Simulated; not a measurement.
**Photoemission of amorphous HfO2**

How wide do site differences make the core lines of amorphous HfO2? Spin–orbit coupling is left out of the bands throughout.

Main program and level: unnamed code; DFT, LDA, plane-wave PAW, scalar-relativistic; PAW set soft_1.

This is a report of a sequence of runs, with most program output left out.

## Step 1: The starting structure

The cell holds 36 atoms: 12 Hf and 24 O. Its edges and angles: a = 7.933 Å, b = 7.933 Å, c = 7.933 Å, α = 90.0°, β = 90.0°, γ = 90.0°. How the cell was made: glass; density 8.4 g/cm³; hottest run set to 3500 K; random start, relaxed, three short dynamics runs, relaxed.

## Step 2: Relaxation

Random starting positions are first pushed apart, with loose settings.

The input, input.yaml:

```yaml
crystal:
  lattice:
    - [7.9334639044, 0.0, 0.0]
    - [0.0, 7.9334639044, 0.0]
    - [0.0, 0.0, 7.9334639044]
  atoms:
    - { symbol: Hf, position: [0.8050029237, 0.8079407897, 0.515325561] }
    - { symbol: Hf, position: [0.2858013801, 0.0539307024, 0.3833688808] }
    - { symbol: Hf, position: [0.4349475522, 0.9741861933, 0.8976776081] }
    - { symbol: Hf, position: [0.8954482394, 0.872195468, 0.0185172177] }
    - { symbol: Hf, position: [0.806215331, 0.3164520874, 0.1490385835] }
    - { symbol: Hf, position: [0.194025476, 0.3904589138, 0.7979338861] }
    - { symbol: Hf, position: [0.3149011938, 0.5663157591, 0.2184536621] }
    - { symbol: Hf, position: [0.7342018372, 0.2602560981, 0.6658926769] }
[... 24 atom lines left out ...]
    - { symbol: O, position: [0.8543776326, 0.0659479518, 0.3310777625] }
    - { symbol: O, position: [0.1241226118, 0.7773303291, 0.4941207207] }
    - { symbol: O, position: [0.1094251642, 0.8095231095, 0.7858536883] }
    - { symbol: O, position: [0.7056508381, 0.5820221249, 0.4152497338] }
kpoints:
  mp_grid: { grid: [1, 1, 1] }
scf:
  occupations: { method: fermi_dirac, width: 0.1 }
  n_extra_bands: 24
hamiltonian:
  xc: lda
  pseudopotentials: { kind: paw, paw: { folder: soft_1 }, xc_functional: pbe }
output:
  forces: true
basis:
  ecutwfc: 320
relax:
  f_tol: 0.2
  max_steps: 25
```

Run with:

```sh
$ dft run input.yaml --threads 8 --pin off --max-ram 23552MiB --backend cpu --events-out ev --progress --plain --runs-dir out
```

Run time: 41 s. Hardware: 8 threads of Arm Neoverse V2, shared host; peak memory 0.57 GiB.

The run stopped without converging, so none of its numbers is a property of the system.

The program's message: “Error: geometry relaxation did not converge after 25 steps: max|allowed force component| = 1.85e0 eV/Å (threshold 2.0e-1). Raise `relax.max_steps` over both its present limit and 25, loosen `relax.f_t …”

## Step 3: Dynamics at 3500 K

A short run with the thermostat set to 3500 K, starting from rest and too brief to equilibrate, lets the random network rearrange; the cutoff and mesh are cut down, since only a plausible structure is wanted. It starts from the last accepted geometry of the run before, which hadn't met its force target.

The input, input.yaml:

```yaml
crystal:
  lattice:
    - [7.9334639044, 0.0, 0.0]
    - [0.0, 7.9334639044, 0.0]
    - [0.0, 0.0, 7.9334639044]
  atoms:
    - { symbol: Hf, position: [0.85422422, 0.79150874, 0.4374407] }
    - { symbol: Hf, position: [0.16878567, -0.01657523, 0.43634988] }
    - { symbol: Hf, position: [0.34195303, 0.93644013, 0.81129908] }
    - { symbol: Hf, position: [0.96508197, 1.08128456, 0.04130302] }
    - { symbol: Hf, position: [0.82232932, 0.43115253, 0.29527871] }
    - { symbol: Hf, position: [0.26268929, 0.39212279, 0.81652656] }
    - { symbol: Hf, position: [0.45793288, 0.62103427, 0.13617255] }
    - { symbol: Hf, position: [0.73024811, 0.15738346, 0.57602304] }
[... 24 atom lines left out ...]
    - { symbol: O, position: [0.8044931, 0.17778968, 0.1917518] }
    - { symbol: O, position: [0.08007814, 0.77401272, 0.52605017] }
    - { symbol: O, position: [0.13306331, 0.80238709, 0.85363469] }
    - { symbol: O, position: [0.73300693, 0.58258701, 0.46647606] }
kpoints:
  mp_grid: { grid: [1, 1, 1] }
scf:
  occupations: { method: fermi_dirac, width: 0.1 }
  n_extra_bands: 24
hamiltonian:
  xc: lda
  pseudopotentials: { kind: paw, paw: { folder: soft_1 }, xc_functional: pbe }
output:
  forces: true
basis:
  ecutwfc: 320
md:
  timestep: 1.5
  n_steps: 495
  ensemble: nvt_langevin
  temperature: 3500
  seed: 1
```

The job ended after 10 min (8 threads; peak memory 0.57 GiB).

Rows from the run:

| time (fs) | T (K) | potential (meV/atom) |
| --- | --- | --- |
| 0.0 | 0 | 0.0 |
| 49.5 | 2577 | -101.8 |
| 99.0 | 3867 | -280.2 |
| 148.5 | 4038 | -445.0 |
| 198.0 | 3974 | -433.9 |
| 247.5 | 3665 | -413.3 |
| 297.0 | 3441 | -441.9 |
| 346.5 | 3398 | -425.8 |
| 396.0 | 3373 | -368.6 |
| 445.5 | 3925 | -361.9 |
| 495.0 | 3517 | -350.7 |
| 544.5 | 2262 | -320.0 |
| 594.0 | 3361 | -429.0 |
| 643.5 | 4024 | -410.5 |
| 693.0 | 3805 | -360.5 |
| 742.5 | 3232 | -489.9 |

Mean square displacement at the end: Hf 0.92 Å², O 3.4 Å².

Positions (Å) and forces (eV/Å) at 742.5 fs:

```xyz
36
Lattice="7.933 0.000 0.000 0.000 7.933 0.000 0.000 0.000 7.933" Properties=species:S:1:pos:R:3:forces:R:3 pbc="T T T"
Hf    5.768    6.151    5.050   -1.071    1.554    2.297
Hf    0.355    0.773    3.274   -0.191   -1.254    3.310
Hf    2.039    6.565    6.280    0.831    0.792   -1.222
Hf    7.557    9.274    0.393    0.833   -1.553   -2.803
Hf    6.009    3.543    2.878    4.586    1.020   -4.261
Hf    1.937    3.281    6.170   -1.521    0.897    0.504
Hf    3.576    5.475    0.987    4.395    1.855   -1.868
Hf    3.716    1.004    4.066   -2.593   -5.981    0.896
Hf    5.190    3.137    7.277   -1.766    3.302   -0.416
Hf    7.574    5.664    8.479   -0.427    0.511    0.457
Hf    3.199    1.013    1.164   -1.265   -2.659    0.833
Hf    2.091    3.879    3.163   -5.434    1.920   -1.136
O     3.210    7.169    7.847   -0.123    1.179   -0.571
O    -1.198    3.791    8.248    0.711   -2.804   -1.780
O     1.946    5.434    1.856   -0.968   -1.578    1.083
O     0.421    2.920    4.745    3.753   -1.614    1.486
O    -1.937    1.451    7.095   -0.302   -1.366    0.238
O     4.071   -0.665    5.050    4.161   -2.701    1.036
O     3.695    7.390    2.318    0.301    2.676   -1.084
O     4.769    2.090    2.975   -1.189   -0.982   -0.099
O     7.990    4.294    2.914   -0.019   -0.497   -1.769
O     3.714    1.949    5.671   -1.815    4.214    4.015
O     2.174    1.816    2.831    0.388   -0.054   -0.008
O     1.147    2.340   -0.137    2.983    0.611   -1.010
O     0.978    4.957    7.311    2.371   -1.706   -3.027
O    -1.199    9.590    2.119    2.784   -0.262    1.182
O     1.937   -0.148    4.666   -3.244    1.799   -0.838
O     6.274    6.276    7.141   -0.882   -0.959   -2.313
O     3.661    4.665   -1.121   -0.361   -0.781    1.540
O     0.887    0.153    1.512    0.349    0.240    1.829
O    -0.962   -0.652    3.970    0.082    0.102    0.356
O     5.575    5.030    1.650   -2.336    2.842    1.179
O     3.842    3.181    1.241   -0.502   -0.233   -3.102
O     2.449    5.048    4.624   -0.726   -1.664    1.764
O     0.595    7.381    7.363   -1.154    0.310   -1.013
O     5.493    4.158    4.536   -0.639    2.821    4.318
```

The pair distribution g(r) has structure finer than the step of the table below, so its rows give means over 0.2 Å, whole bins alone (the curve runs from 0.0347 to 5.52 Å). Peaks (Å: height): O–O 2.19: 0.831, 2.67: 2.37, 3.51: 1.37, 4.13: 1.15, 4.62: 0.991; O–Hf 2.05: 5.33, 3.85: 1.46, 4.69: 1.83; Hf–Hf 3.09: 1.67, 3.30: 1.74, 3.44: 3.79, 3.64: 4.94, 3.99: 2.43, 4.48: 1.54, 4.62: 1.21.

From the last frames. Pair distribution g(r) against r; means over each step:

| r (Å) | O–O | O–Hf | Hf–Hf |
| --- | --- | --- | --- |
| 1.6 | 0 | 0 | 0 |
| 1.8 | 0 | 1.22 | 0 |
| 2.0 | 0 | 4.45 | 0 |
| 2.2 | 0.434 | 2.66 | 0 |
| 2.4 | 0.608 | 1.18 | 0 |
| 2.6 | 1.61 | 1.01 | 0 |
| 2.8 | 2.04 | 0.291 | 0.107 |
| 3.0 | 1.62 | 0.298 | 0.875 |
| 3.2 | 1.34 | 0.221 | 0.916 |
| 3.4 | 1.08 | 0.366 | 2.05 |
| 3.6 | 0.965 | 0.942 | 2.80 |
| 3.8 | 0.832 | 1.13 | 1.22 |
| 4.0 | 0.746 | 0.926 | 1.93 |
| 4.2 | 0.914 | 0.959 | 0.822 |
| 4.4 | 0.808 | 1.41 | 0.649 |
| 4.6 | 0.781 | 1.54 | 0.848 |
| 4.8 | 0.768 | 1.48 | 0.589 |
| 5.0 | 0.932 | 1.02 | 0.658 |
| 5.2 | 1.11 | 0.775 | 0.723 |
| 5.4 | 1.23 | 0.888 | 0.873 |

Beyond half the shortest lattice vector, 4.0 Å, g(r) counts periodic images.

A gap read on the k-mesh alone can miss the band edges.

Numbers from this step:

| Quantity | Value |
| --- | --- |
| free energy | -199092.7502 eV |
| energy at zero smearing | -199092.7478 eV |
| smearing term TS | 0.004967 eV |
| Fermi energy | 11.07 eV |
| symmetry operations | 1 |
| gap on the k-mesh | 1.323 eV |

## Step 4: Dynamics at 1925 K

A short run with the thermostat set to 1925 K, starting from rest and too brief to equilibrate, lets it settle further; the cutoff and mesh are cut down, since only a plausible structure is wanted.

The input, input.yaml:

```yaml
crystal:
  lattice:
    - [7.9334639044, 0.0, 0.0]
    - [0.0, 7.9334639044, 0.0]
    - [0.0, 0.0, 7.9334639044]
  atoms:
    - { symbol: Hf, position: [0.7269864051, 0.7753127168, 0.6364996204] }
    - { symbol: Hf, position: [0.0446993139, 0.0974946742, 0.4126893661] }
    - { symbol: Hf, position: [0.256969946, 0.8275537875, 0.7915686292] }
    - { symbol: Hf, position: [0.9525556017, 1.1690238754, 0.0495315777] }
    - { symbol: Hf, position: [0.7573771654, 0.4465765518, 0.3628061138] }
    - { symbol: Hf, position: [0.2441530409, 0.4135149768, 0.7777381941] }
    - { symbol: Hf, position: [0.4507322393, 0.6900568706, 0.124411046] }
    - { symbol: Hf, position: [0.4684141502, 0.1266015065, 0.5125456048] }
[... 24 atom lines left out ...]
    - { symbol: O, position: [0.484326643, 0.4009549673, 0.1564120183] }
    - { symbol: O, position: [0.3087263805, 0.6362505144, 0.5828373728] }
    - { symbol: O, position: [0.074936114, 0.9303810468, 0.9280892504] }
    - { symbol: O, position: [0.6923567529, 0.5240905186, 0.5717465725] }
kpoints:
  mp_grid: { grid: [1, 1, 1] }
scf:
  occupations: { method: fermi_dirac, width: 0.1 }
  n_extra_bands: 24
hamiltonian:
  xc: lda
  pseudopotentials: { kind: paw, paw: { folder: soft_1 }, xc_functional: pbe }
output:
  forces: true
basis:
  ecutwfc: 320
md:
  timestep: 1.5
  n_steps: 396
  ensemble: nvt_langevin
  temperature: 1925
  seed: 1
```

The job ended after 6.8 min (8 threads; peak memory 0.57 GiB; 45 min of CPU time).

Rows from the run:

| time (fs) | T (K) | potential (meV/atom) |
| --- | --- | --- |
| 0.0 | 0 | 0.0 |
| 39.0 | 2100 | -186.2 |
| 79.5 | 2206 | -162.4 |
| 118.5 | 2257 | -173.4 |
| 159.0 | 1837 | -180.0 |
| 198.0 | 2095 | -200.6 |
| 237.0 | 1938 | -172.2 |
| 277.5 | 2118 | -173.3 |
| 316.5 | 1821 | -178.5 |
| 357.0 | 1908 | -219.7 |
| 396.0 | 1788 | -166.9 |
| 435.0 | 1712 | -238.0 |
| 475.5 | 1350 | -224.1 |
| 514.5 | 1542 | -249.1 |
| 555.0 | 1814 | -285.1 |
| 594.0 | 1803 | -278.2 |

Mean square displacement at the end: Hf 0.38 Å², O 0.96 Å².

Positions (Å) and forces (eV/Å) at 594.0 fs:

```xyz
36
Lattice="7.933 0.000 0.000 0.000 7.933 0.000 0.000 0.000 7.933" Properties=species:S:1:pos:R:3:forces:R:3 pbc="T T T"
Hf    5.481    6.227    6.264    0.613    0.059   -1.060
Hf   -0.364    0.575    3.733    0.153   -0.418   -1.908
Hf    1.332    6.720    5.912   -0.562   -3.054    0.348
Hf    7.117    8.705    0.251   -0.636   -3.292    3.459
Hf    5.673    3.673    3.294   -0.297    0.694   -1.443
Hf    1.743    3.212    6.155   -1.618    1.198    0.024
Hf    3.464    6.019    0.929    0.014   -0.459    0.922
Hf    3.711    0.757    4.048   -1.966    3.651   -3.579
Hf    4.732    3.279    6.768    0.817    0.018   -0.065
Hf    7.602    5.584    8.464    0.300   -1.187    2.645
Hf    2.114    1.202    1.012   -0.012    0.662   -0.432
Hf    1.235    3.501    3.046    0.394    3.261   -1.893
O     2.164    7.322    7.742    0.164   -0.052   -0.137
O    -1.745    4.608    7.391    0.231   -1.321    0.465
O     1.766    4.966    1.738    0.131    0.877   -1.075
O     0.050    2.720    4.444    0.499   -0.746    1.175
O    -2.354    1.491    7.498   -3.009    3.755   -1.679
O     4.288   -0.370    5.375    0.569   -2.185    2.034
O     3.115    7.914    2.179    1.220   -2.356    0.337
O     5.578    1.540    3.484    0.636    0.037    0.203
O     7.136    4.324    2.106    0.971   -0.712    0.991
O     3.529    2.595    5.141   -0.471   -0.052    1.307
O     2.841    2.332    2.688   -1.372    0.173   -0.273
O     0.590    1.401   -0.763    3.555    2.974   -1.474
O     0.981    4.863    7.077   -0.606   -0.811    0.124
O     0.336    9.804    1.885    0.914    0.110   -0.242
O     1.552    0.366    4.828    0.303    1.103   -1.992
O     5.414    6.839    8.259   -1.075   -0.343   -0.080
O     3.648    5.121   -1.081    0.642   -0.117    1.390
O    -0.196   -0.500    1.950   -0.323    0.253   -1.672
O    -0.842   -1.130    4.433   -0.259    0.631    1.789
O     4.611    4.799    2.063   -0.830   -0.525    0.470
O     2.975    2.634   -0.196   -0.448   -0.087   -0.527
O     1.745    5.054    4.649   -0.355   -1.614    0.684
O    -0.590    7.011    6.886    1.737    0.114    0.706
O     5.442    4.457    5.054   -0.023   -0.238    0.456
```

From the last frames. The pair distribution g(r) by r; read off at these points:

| r (Å) | O–O | O–Hf | Hf–Hf |
| --- | --- | --- | --- |
| 0.03 | 0 | 0 | 0 |
| 0.17 | 0 | 0 | 0 |
| 0.31 | 0 | 0 | 0 |
| 0.45 | 0 | 0 | 0 |
| 0.66 | 0 | 0 | 0 |
| 0.80 | 0 | 0 | 0 |
| 0.94 | 0 | 0 | 0 |
| 1.08 | 0 | 0 | 0 |
| 1.21 | 0 | 0 | 0 |
| 1.35 | 0 | 0 | 0 |
| 1.49 | 0 | 0 | 0 |
| 1.63 | 0 | 0 | 0 |
| 1.84 | 0 | 1.54 | 0 |
| 1.98 | 0 | 2.67 | 0 |
| 2.12 | 0 | 5.93 | 0 |
| 2.26 | 0 | 2.93 | 0 |
| 2.39 | 0.476 | 1.17 | 0 |
| 2.53 | 1.12 | 0.426 | 0 |
| 2.67 | 1.91 | 0.243 | 0 |
| 2.88 | 2.04 | 0.0599 | 0 |
| 3.02 | 2.15 | 0.572 | 0.872 |
| 3.16 | 2.09 | 0.324 | 2.39 |
| 3.30 | 1.14 | 0.297 | 1.46 |
| 3.37 | 1.34 | 0.351 | 0.701 |
| 3.44 | 0.800 | 0.547 | 2.02 |
| 3.51 | 1.29 | 0.202 | 1.37 |
| 3.58 | 0.544 | 0.389 | 2.72 |
| 3.71 | 0.522 | 0.594 | 3.60 |
| 3.92 | 1.02 | 0.711 | 1.94 |
| 4.06 | 1.31 | 1.05 | 1.39 |
| 4.13 | 1.56 | 1.53 | 1.05 |
| 4.20 | 1.15 | 1.82 | 0.451 |
| 4.34 | 0.713 | 1.32 | 1.06 |
| 4.48 | 0.669 | 1.82 | 1.14 |
| 4.62 | 0.490 | 1.54 | 0.326 |
| 4.76 | 1.01 | 2.15 | 0 |
| 4.89 | 0.685 | 0.996 | 0.913 |
| 5.10 | 0.859 | 0.964 | 0.802 |
| 5.24 | 0.678 | 0.923 | 0.506 |
| 5.38 | 0.893 | 0.712 | 1.03 |
| 5.52 | 1.57 | 0.661 | 1.57 |

Beyond half the shortest lattice vector, 4.0 Å, g(r) counts periodic images.

Numbers from this step:

```
free energy       : -199102.7661 eV
Fermi energy      : 11.26 eV
gap by band count : 2.718 eV
```

## Step 5: Dynamics at 300 K

A short run with the thermostat set to 300 K, starting from rest and too brief to equilibrate, lets it settle further; the cutoff and mesh are cut down, since only a plausible structure is wanted.

The input, input.yaml:

```yaml
crystal:
  lattice:
    - [7.9334639044, 0.0, 0.0]
    - [0.0, 7.9334639044, 0.0]
    - [0.0, 0.0, 7.9334639044]
  atoms:
    - { symbol: Hf, position: [0.6908540487, 0.784943905, 0.7895905886] }
    - { symbol: Hf, position: [-0.0459119636, 0.0724592456, 0.4705556017] }
    - { symbol: Hf, position: [0.1679100147, 0.8469965715, 0.7452103502] }
    - { symbol: Hf, position: [0.8970494575, 1.0972618595, 0.0316888116] }
    - { symbol: Hf, position: [0.7150303514, 0.4629451214, 0.4151627379] }
    - { symbol: Hf, position: [0.2197303056, 0.40480801, 0.7758024728] }
    - { symbol: Hf, position: [0.4366323191, 0.7587015732, 0.1171376776] }
    - { symbol: Hf, position: [0.4677630096, 0.0953636818, 0.5102773682] }
[... 24 atom lines left out ...]
    - { symbol: O, position: [0.3750186978, 0.3319583263, -0.024745722] }
    - { symbol: O, position: [0.2199638351, 0.6370984356, 0.5859457262] }
    - { symbol: O, position: [-0.0743497484, 0.8837421467, 0.8679997905] }
    - { symbol: O, position: [0.6858940423, 0.5618124157, 0.6370519523] }
kpoints:
  mp_grid: { grid: [1, 1, 1] }
scf:
  occupations: { method: fermi_dirac, width: 0.1 }
  n_extra_bands: 24
hamiltonian:
  xc: lda
  pseudopotentials: { kind: paw, paw: { folder: soft_1 }, xc_functional: pbe }
output:
  forces: true
basis:
  ecutwfc: 320
md:
  timestep: 1.5
  n_steps: 264
  ensemble: nvt_langevin
  temperature: 300
  seed: 1
```

It took 3.8 min on 8 threads; peak memory 0.57 GiB; 25 min of CPU time.

Rows from the run:

| time (fs) | T (K) | potential (meV/atom) |
| --- | --- | --- |
| 0.0 | 0 | 0.0 |
| 27.0 | 685 | -92.6 |
| 52.5 | 610 | -108.8 |
| 79.5 | 414 | -99.2 |
| 105.0 | 477 | -121.4 |
| 132.0 | 467 | -138.1 |
| 159.0 | 335 | -133.2 |
| 184.5 | 376 | -137.1 |
| 211.5 | 340 | -146.4 |
| 237.0 | 254 | -134.5 |
| 264.0 | 368 | -142.8 |
| 291.0 | 401 | -146.5 |
| 316.5 | 325 | -147.7 |
| 343.5 | 327 | -151.1 |
| 369.0 | 314 | -153.1 |
| 396.0 | 268 | -144.7 |

Mean square displacement at the end: Hf 0.046 Å², O 0.15 Å².

Positions (Å) and forces (eV/Å) at 396.0 fs:

```xyz
36
Lattice="7.933 0.000 0.000 0.000 7.933 0.000 0.000 0.000 7.933" Properties=species:S:1:pos:R:3:forces:R:3 pbc="T T T"
Hf    5.580    6.177    6.145    0.260    1.391    0.778
Hf   -0.470    0.617    3.666   -0.088   -1.144   -0.072
Hf    1.229    6.478    6.016   -0.765   -0.231   -0.693
Hf    6.955    8.608    0.351   -0.258   -0.133    0.994
Hf    5.459    3.653    3.174   -1.504    0.788   -0.515
Hf    1.516    3.074    6.087   -0.755    0.367    0.496
Hf    3.506    6.189    0.812    0.561   -0.498   -0.138
Hf    3.381    0.735    3.975    0.314   -0.642   -0.245
Hf    4.622    3.341    6.710    0.294    0.154    1.967
Hf    7.629    5.464    8.723   -0.825   -1.321    0.615
Hf    2.138    1.249    0.790    0.016    0.994    0.838
Hf    1.249    3.695    3.015    0.084   -0.129   -0.126
O     2.170    7.491    7.548   -0.084   -0.938   -0.094
O    -1.947    4.677    7.723    0.455   -0.310   -1.059
O     1.595    5.129    1.619   -0.722    0.020   -0.230
O     0.381    2.345    4.480    0.244    0.281   -0.276
O    -2.414    1.891    7.875   -0.387    1.006   -0.864
O     4.330   -0.649    5.071    0.082    0.511   -0.451
O     3.146    7.869    1.987    0.463   -0.379    0.721
O     5.642    1.670    3.563    0.451   -0.472   -0.281
O     7.155    4.166    2.357    1.002   -0.563    0.665
O     3.441    2.421    5.232   -0.353   -0.092    0.250
O     2.769    2.341    2.702   -0.930    0.538   -0.772
O     0.615    1.679   -0.601   -0.818   -0.417   -0.439
O     0.676    4.655    7.006    0.197    0.717    0.102
O     0.344    9.371    1.878    0.666    0.565   -0.123
O     1.617   -0.101    4.519    0.344    0.712   -0.194
O     5.099    7.106    7.941    0.006    0.303   -0.212
O     3.580    5.131   -1.039    0.255    0.208   -0.353
O    -0.826   -0.667    2.008    0.034   -0.096   -0.263
O    -0.674   -0.886    5.062   -0.232   -0.119   -0.539
O     4.315    4.798    1.982    0.629   -0.584    1.187
O     2.821    2.813   -0.274    0.776   -0.726    0.256
O     1.569    4.734    4.655    0.271   -0.156    0.090
O    -0.430    6.883    7.373    0.636    0.986   -1.432
O     5.517    4.423    4.993   -0.319   -0.593    0.411
```

The pair distribution g(r) has structure finer than the step of the table below, so its rows give means over 0.2 Å, whole bins alone (the curve runs from 0.0347 to 5.52 Å). Peaks (Å: height): O–O 2.67: 2.09, 2.95: 2.43, 3.44: 1.12, 3.64: 1.12, 3.99: 1.64, 5.03: 1.28, 5.38: 1.57; O–Hf 2.12: 8.76, 4.48: 2.49; Hf–Hf 3.23: 2.96, 3.71: 2.45, 3.99: 3.43, 4.20: 1.80, 4.96: 1.61, 5.10: 1.18, 5.45: 1.00.

From the last frames. The pair distribution g(r) by r; means over each step:

| r (Å) | O–O | O–Hf | Hf–Hf |
| --- | --- | --- | --- |
| 1.6 | 0 | 0 | 0 |
| 1.8 | 0 | 0.165 | 0 |
| 2.0 | 0 | 5.45 | 0 |
| 2.2 | 0.0755 | 4.45 | 0 |
| 2.4 | 0.599 | 0.750 | 0 |
| 2.6 | 1.69 | 0.104 | 0 |
| 2.8 | 1.66 | 0.0749 | 0 |
| 3.0 | 2.04 | 0.285 | 0.261 |
| 3.2 | 1.80 | 0.114 | 1.95 |
| 3.4 | 0.897 | 0.543 | 1.75 |
| 3.6 | 0.825 | 0.637 | 2.02 |
| 3.8 | 0.819 | 0.596 | 1.85 |
| 4.0 | 1.18 | 0.817 | 2.10 |
| 4.2 | 0.778 | 1.27 | 0.983 |
| 4.4 | 0.719 | 1.89 | 0.556 |
| 4.6 | 0.460 | 2.04 | 0.582 |
| 4.8 | 0.666 | 1.32 | 0.548 |
| 5.0 | 1.07 | 1.07 | 1.10 |
| 5.2 | 1.05 | 0.980 | 0.549 |
| 5.4 | 1.18 | 0.759 | 0.730 |

Beyond half the shortest lattice vector, 4.0 Å, g(r) counts periodic images.

Numbers from this step:

* free energy: -199107.9750 eV
* Fermi energy: 11.53 eV
* gap by band count: 3.055 eV

(Part 1 of 3 ends here.)

[Logs are printed without paths, hosts, clocks, repeated set-up lines and the standing remarks that a program may print on its own settings, such as how far it seeks lower states.]

[Hosts, paths, dates, database ids (printed as entryN), source tags and the programs' standing remarks are cut or masked in the printed files.]

[Maps of the electrostatic potential energy from the program leave out the sawtooth potential of an applied field or a dipole correction, so their vacuum need not be flat; work functions include it.]
